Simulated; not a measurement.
# A thicker film of CaF2 (110) from two thinner ones

In a field along its normal an insulating film takes a dipole p. Written as a length, p/(ε₀AE), it should grow by 1 − 1/ε for each ångström added.

**Method.** Plane waves with PAW datasets (the program's set soft_2), PBE; fluorite films relaxed at a bulk in-plane lattice constant near the measured one, then held in weak fields of both signs with a dipole correction (A is the cell's area, E the outer field).

```tsv
run	distance between the outer atoms (Å)	p/(ε₀AE) (Å)
4 units	5.918	4.625
6 units	9.840	6.832
9 units	15.730	?
```

**Question.** What value belongs in the row marked “?”, and how far can the other rows tell?

Two rows fix a line: slope = (6.832 − 4.625) / (9.840 − 5.918) = 0.5627, intercept 1.2950. That slope means ε = 1/(1 − 0.5627) = 2.29. At 15.730 it gives 0.5627 × 15.730 + 1.2950 = 10.146 Å, beyond the rows fitted. Rounding of the rows alone allows about ±0.003 Å there; two rows can't show whether the line holds.

The run itself gives 10.131 Å: a miss of −0.015 Å, or 0.1 % of the value. The length is met to within 1 %, though ε is more sensitive than the length: the two thickest films give ε = 2.27.

Caveats: This is the electronic response alone. A unit is one step of the cut along the normal (a plane, a pair of planes or a cell), and the layers relax along it, away from their bulk spacing where the functional's lattice constant differs from the one held.

Measured cost of this study's runs, whether or not they are used above (CaF2), all on 4 threads of Arm Neoverse V1, shared host:

| run | level | atoms | k-mesh | cutoff | runs | wall time |
| --- | --- | --- | --- | --- | --- | --- |
| relaxation of atoms | PBE | 12 | 8×6×1 | 420 eV | 3 | 57 s to 1.8 min each |
| SCF | PBE | 12 | 8×6×1 | 420 eV | 2 | 23 to 24 s each |
| relaxation of atoms | PBE | 18 | 8×6×1 | 420 eV | 1 | 3.7 min |
| SCF | PBE | 18 | 8×6×1 | 420 eV | 2 | 48 s each |
| relaxation of atoms and DOS | PBE | 27 | 8×6×1 | 420 eV | 1 | 9.5 min |
| SCF | PBE | 27 | 8×6×1 | 420 eV | 2 | 1.9 min each |
| relaxation of atoms | PBE | 27 | 8×6×1 | 420 eV | 2 | 4.4 min each |
| SCF and bands | PBE | 3 | 10×10×10 | 420 eV | 1 | 1.1 s |
| align-bands (post-processing) | PBE | 27 | – | – | 2 | 0.08 to 0.09 s each |
| SCF | HSE06 | 3 | 6×6×6 | 420 eV | 1 | 5 s |

[Logs are printed without paths, hosts, clocks, repeated set-up lines and the standing remarks that a program may print on its own settings, such as how far it seeks lower states.]
